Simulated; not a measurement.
# B on Ca(111): change of the work function, part 3 of 3

Aim: the work function of Ca(111) at several coverages of B (fcc site), and the dipole that each adsorbate carries.

Plane-wave DFT, PBE, built-in PAW.

So far, work function, upper face (eV): step 2 (the clean slab) 2.95; step 6 (adsorbate added, k-mesh 9×9×1, coverage 1 ML) 5.29; step 8 (the slab at 0.25 ML, atoms frozen) 2.87; step 9 (the substrate of the 0.25 ML cell alone) 2.94; step 10 (the adsorbate layer of the 0.25 ML cell alone) 4.04.

### Step 11. Where the charge went at 0.25 ML (continued)

The electrons moved below z oscillates, so the rows of the table below give means over windows of 1 Å about each position, cut where the curve ends. Its maxima inside the range that stand out by 2 % of the span (Å: e/Å²): 11.1: 4.5e-5, 13.5: 1.2e-4, 16.8: 1.1e-4, 18.5: 0.00187. Its minima: 9.8: -5.2e-5, 12.4: -4.5e-5, 15.7: -0.00152, 17.2: -4.4e-4, 20.8: -1.5e-4.

Planar mean, whole system less its parts. The electrons moved below z by z; means over each step:

| z (Å) | electrons moved below z (e/Å²) |
| --- | --- |
| 4 | 1.1e-7 |
| 5 | 1.3e-6 |
| 6 | 8.4e-6 |
| 7 | 2.8e-5 |
| 8 | 2.7e-5 |
| 9 | -1.9e-5 |
| 10 | -3.4e-5 |
| 11 | 3.3e-5 |
| 12 | -1.9e-5 |
| 13 | 4.9e-5 |
| 14 | -1.6e-4 |
| 15 | -0.00117 |
| 16 | -0.00112 |
| 17 | -1.4e-4 |
| 18 | 0.00132 |
| 19 | 0.00156 |
| 20 | 2.2e-4 |
| 21 | -1.3e-4 |
| 22 | -5.6e-5 |
| 23 | -1.4e-5 |
| 24 | -2.9e-6 |
| 25 | -5.2e-7 |
| 26 | -7.4e-8 |

### Step 12. Varying the input

This step: plane-wave DFT, PBE, built-in PAW.

System of this step: Ca4B (B/Ca(111)). The cell holds 5 atoms: 4 Ca and 1 B. Its edges and angles: a = 3.946 Å, b = 3.946 Å, c = 28.736 Å, α = 90.0°, β = 90.0°, γ = 60.0°. Vacuum lies along c.

A run with a changed input: it repeats the earlier run at 1 ML with crystal.symmetry to detect: false and scf.algorithm to density_mixing.

input.yaml

```yaml
crystal:
  lattice:
    - [3.945655839, 0.0, 0.0]
    - [1.9728279195, 3.4170381912, 0.0]
    - [0.0, 0.0, 28.7360512305]
  atoms:
    - { symbol: Ca, position: [0.0, 0.0, 0.3131954327] }
    - { symbol: Ca, position: [0.3333333333, 0.3333333333, 0.4253059825] }
    - { symbol: Ca, position: [0.6666666667, 0.6666666667, 0.5356340962] }
    - { symbol: Ca, position: [0.0, 0.0, 0.643192597] }
    - { symbol: B, position: [0.3333333333, 0.3333333333, 0.6868045673] }
  symmetry: { detect: false }
kpoints:
  mp_grid: { grid: [9, 9, 1] }
hamiltonian:
  xc: pbe
scf:
  occupations: { method: fermi_dirac, width: 0.1 }
  convergence: { dr2_threshold: 1.0e-08 }
  algorithm: density_mixing
efield:
  axis: 3
  dipole_correction: true
  ramp_position: 0.97
  ramp_width: 0.06
relax:
  f_tol: 0.02
  max_steps: 60
  constraints: [{ sites: [0, 1] }]
output:
  bader: true
  write_potential: true
  write_density: true
  volumetric_format: npy
```

The run is started by

```console
$ dft run input.yaml --threads 4 --pin off --max-ram 12288MiB --backend cpu --events-out ev --progress --plain --runs-dir out
```

It took 41 s on 4 threads of Arm Neoverse V1, shared host; peak memory 0.79 GiB.

The steps of the relaxation:

| step | energy less that of the first step (eV) | largest force component (eV/Å) |
| --- | --- | --- |
| 1 | 0.0000 | 0.1394 |
| 2 | -0.0057 | 0.0416 |
| 3 | -0.0071 | 0.0157 |
| 4 | -0.0073 | 0.0024 |

The atoms that moved most (Å):

| atom | dx | dy | dz | length |
| --- | --- | --- | --- | --- |
| Ca4 | 0.000 | 0.002 | 0.124 | 0.124 |
| B5 | 0.000 | 0.003 | 0.116 | 0.116 |
| Ca3 | 0.000 | 0.001 | -0.014 | 0.014 |

Final coordinates:

```xyz
5
Lattice="3.9457 0.0000 0.0000 1.9728 3.4170 0.0000 0.0000 0.0000 28.7361" Properties=species:S:1:pos:R:3
Ca    0.0000    0.0000    9.0000
Ca    1.9728    1.1390   12.2216
Ca    3.9460    2.2789   15.3785
Ca    0.0003    0.0022   18.6067
B     1.9724    1.1417   19.8521
```

This step gave:

```
energy at zero smearing        : -7419.1377 eV
work function, upper face      : 5.287 eV
work function, lower face      : 2.972 eV
dipole along the normal        : -0.1725 e·Å
step between the vacuum levels : 2.315 eV
```

| quantity | this run | earlier run | difference |
| --- | --- | --- | --- |
| work function, upper face (eV) | 5.287 | 5.287 | 1.0e-4 |
| work function, lower face (eV) | 2.972 | 2.972 | -1.5e-4 |
| dipole along the normal (e·Å) | -0.1725 | -0.1725 | -1.9e-5 |

Nothing in the table moves by 0.01 in its unit (for the dipole 0.5 % and 5e-5 e·Å). The run took 33 SCF cycles against 34.

First to last step the energy falls by 0.007 eV; the largest move, 0.12 Å, is that of Ca4.

### Step 13. Varying the input

System of this step: Ca(111). The cell holds 4 atoms: 4 Ca. Cell: a = 3.946 Å, b = 3.946 Å, c = 27.665 Å, α = 90.0°, β = 90.0°, γ = 60.0°. Vacuum lies along c.

Another changed input: it repeats the earlier run at 0 ML with scf.occupations.method from fermi_dirac to cold and scf.occupations.width from 0.1 to 0.001.

input.yaml, the sections that differ from step 12:

```yaml
crystal:
  lattice:
    - [3.945655839, 0.0, 0.0]
    - [1.9728279195, 3.4170381912, 0.0]
    - [0.0, 0.0, 27.6648435062]
  atoms:
    - { symbol: Ca, position: [0.0, 0.0, 0.3253226427] }
    - { symbol: Ca, position: [0.3333333333, 0.3333333333, 0.4417742142] }
    - { symbol: Ca, position: [0.6666666667, 0.6666666667, 0.5582257858] }
    - { symbol: Ca, position: [0.0, 0.0, 0.6746773573] }
scf:
  occupations: { method: cold, width: 0.001 }
  convergence: { dr2_threshold: 1.0e-08 }
output:
  write_potential: true
  write_density: true
  volumetric_format: npy
# kpoints, hamiltonian, efield, relax: as in step 12
```

Elapsed: 22 s, on 4 threads; peak memory 0.59 GiB.

Step by step:

| step | energy less that of the first step (eV) | largest force component (eV/Å) |
| --- | --- | --- |
| 1 | 0.0000 | 0.1192 |
| 2 | -0.0110 | 0.0830 |
| 3 | -0.0142 | 0.0440 |
| 4 | -0.0145 | 0.0555 |
| 5 | -0.0157 | 0.0048 |

The run keeps the 6 symmetry operations that it works with, so distortions that break them were not tested.

The atoms that moved most (Å):

| atom | dx | dy | dz | length |
| --- | --- | --- | --- | --- |
| Ca4 | 0.000 | 0.000 | -0.244 | 0.244 |
| Ca3 | 0.000 | 0.000 | -0.102 | 0.102 |

The relaxed structure:

```xyz
4
Lattice="3.9457 0.0000 0.0000 1.9728 3.4170 0.0000 0.0000 0.0000 27.6648" Properties=species:S:1:pos:R:3
Ca    0.0000    0.0000    9.0000
Ca    1.9728    1.1390   12.2216
Ca    3.9457    2.2780   15.3415
Ca    0.0000    0.0000   18.4208
```

Numbers from this step:

- work function, upper face: 2.872 eV
- work function, lower face: 2.919 eV
- dipole along the normal: 0.003560 e·Å
- step between the vacuum levels: -0.04779 eV

| quantity | this run | earlier run | difference |
| --- | --- | --- | --- |
| work function, upper face (eV) | 2.872 | 2.954 | -0.083 |
| work function, lower face (eV) | 2.919 | 2.989 | -0.069 |
| dipole along the normal (e·Å) | 0.003560 | 0.002591 | 9.7e-4 |

What moves beyond 0.01 in its unit (for the dipole 0.5 % and 5e-5 e·Å): dipole along the normal (+0.00097 e·Å), work function, upper face (-0.0825 eV) and work function, lower face (-0.0695 eV).

### Step 14. What came out

* work function of the clean face: 2.95 eV
* work function at 0.11 ML: 2.93 eV
* work function at 0.25 ML: 2.87 eV
* work function at 0.5 ML: 2.74 eV
* work function at 1 ML: 5.29 eV
* dipole per adsorbate at 0.11 ML, positive end outwards: 0.11 D
* step of the potential from the moved charge at 0.25 ML, upper less lower side, atoms held: -0.0700 eV

At the lowest coverage B changes the work function of Ca(111) by under 0.15 eV, within the error of so thin a slab; the largest change, +2.33 eV, comes at higher coverage. The work function passes a minimum near 0.5 ML among the coverages run and rises again. At some coverage the adsorbate ends level with or under the highest substrate atom. The slab has 4 layers, at the tabulated experimental lattice constant, one starting site was run, and quantum-size effects of a slab this thin can reach one or two tenths of an eV.

[Logs are printed without paths, hosts, clocks, repeated set-up lines and the standing remarks that a program may print on its own settings, such as how far it seeks lower states.]

[Hosts, paths, dates, database ids (printed as entryN), source tags and the programs' standing remarks are cut or masked in the printed files.]

[Maps of the electrostatic potential energy from the program leave out the sawtooth potential of an applied field or a dipole correction, so their vacuum need not be flat; planar profiles and work functions include it.]
